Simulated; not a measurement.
System: NaI (model cell, started as CsCl type), space group P4/nmm.

```xyz
4
Lattice="5.5727 0.0000 0.0000 0.0000 5.5727 0.0000 0.0000 0.0000 4.3722" Properties=species:S:1:pos:R:3 pbc="T T T"
Na    2.7864    2.7864    0.0000
Na    0.0000    0.0000    0.0000
I     0.0000    2.7864    1.3917
I     2.7864    0.0000    2.9806
```

Method: DFT PBEsol, scalar-relativistic, plane waves, PAW. Settings: cutoff 420 eV, 4×4×6 k-mesh, fixed occupations. With the field response the log warns that the k mesh is coarse for the force constants too, so the frequencies may not be converged. Spin-orbit coupling is left out, which can matter for the heavy elements here. The starting cell was built on a prototype and not taken from a measurement, so the phase need not exist.

Activity x (w_L - w)^4 (n + 1)/w, 532 nm, 300 K; modes without the macroscopic field alone.

Question: Give the Raman spectrum at this level of theory.

4 atoms give 9 optical modes at Γ; symmetry groups them and decides which can show, and 4 distinct lines are stronger than 1 % of the strongest. The crystal has an inversion centre, so only even (g) modes are Raman active. The strongest Raman line lies at 52 cm⁻¹ (A1g), followed by 60 (Eg) and 68 (B1g).

Raman lines, with heights relative to the strongest:

| position (cm⁻¹) | label | relative intensity |
| --- | --- | --- |
| 52 | A1g | 100 |
| 60 | Eg | 22 |
| 68 | B1g | 9.1 |
| 89 | A2u | 0.0 |
| 129 | Eu | 0.0 |
| 147 | Eg | 9.1 |

The run (DFPT phonons and Raman tensors, PBEsol, NaI, 4 atoms, k-mesh 4×4×6, cutoff 420 eV) took 1.8 min on 4 threads of Intel Xeon Platinum 8375C at 2.90GHz (Ice Lake), shared host.

[Logs are printed without paths, hosts, clocks, repeated set-up lines and the standing remarks that a program may print on its own settings, such as how far it seeks lower states.]

[Hosts, paths, dates, database ids (printed as entryN), source tags and the programs' standing remarks are cut or masked in the printed files.]
